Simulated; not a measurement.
An input for the program (GeSe2/GeSe2 (1T bilayer)):

```yaml
crystal:
  lattice:
    - [3.598908961, 0.0, 0.0]
    - [-1.7994544805, 3.1167465861, 0.0]
    - [0.0, 0.0, 41.0]
  atoms:
    - { symbol: Ge, position: [0.0, 0.0, 0.4283791728] }
    - { symbol: Se, position: [0.3333333333, 0.6666666667, 0.4656672261] }
    - { symbol: Se, position: [0.6666666667, 0.3333333333, 0.3914013374] }
    - { symbol: Ge, position: [0.6666666667, 0.3333333333, 0.5717047157] }
    - { symbol: Se, position: [0.3333333333, 0.6666666667, 0.6085986626] }
    - { symbol: Se, position: [0.0, 0.0, 0.5346809785] }
  periodic: [true, true, false]
kpoints:
  mp_grid: { grid: [3, 3, 1] }
hamiltonian:
  xc: hse06
  pseudopotentials: { kind: paw, paw: { folder: soft_1 } }
scf:
  occupations: { method: fermi_dirac, width: 0.03 }
  n_extra_bands: 6
output:
  eigenvalues: true
```

```sh
dft run input.yaml --threads 4 --pin off --max-ram 17510MiB --backend cpu --events-out ev --progress --plain --runs-dir out
```

Estimate wall time and host memory on 4 threads of Intel Xeon 6975P-C (Granite Rapids), shared host.

It took 18 s; on shared hardware allow 8.9 s to 35 s. Peak host memory was 3.3 GiB. The sizes that set the cost: 8885 plane waves a state, 3 irreducible k points and 26 SCF cycles.

Exact exchange couples every pair of k points and filled bands, so it costs far more than a semilocal run.

[Paths, hosts, dates, memory and timing lines, banners, echoed tables and standing remarks are left out of the program output.]

[Logs are printed without paths, hosts, clocks, repeated set-up lines and the standing remarks that a program may print on its own settings, such as how far it seeks lower states.]

[Runs of the session that timed out or met a known fault of the program may be left out.]

[Cells called generated may have been cut or substituted from an entry of the Crystallography Open Database or the Materials Project.]

[Hosts, paths, dates, database ids (printed as entryN), source tags and the programs' standing remarks are cut or masked in the printed files.]
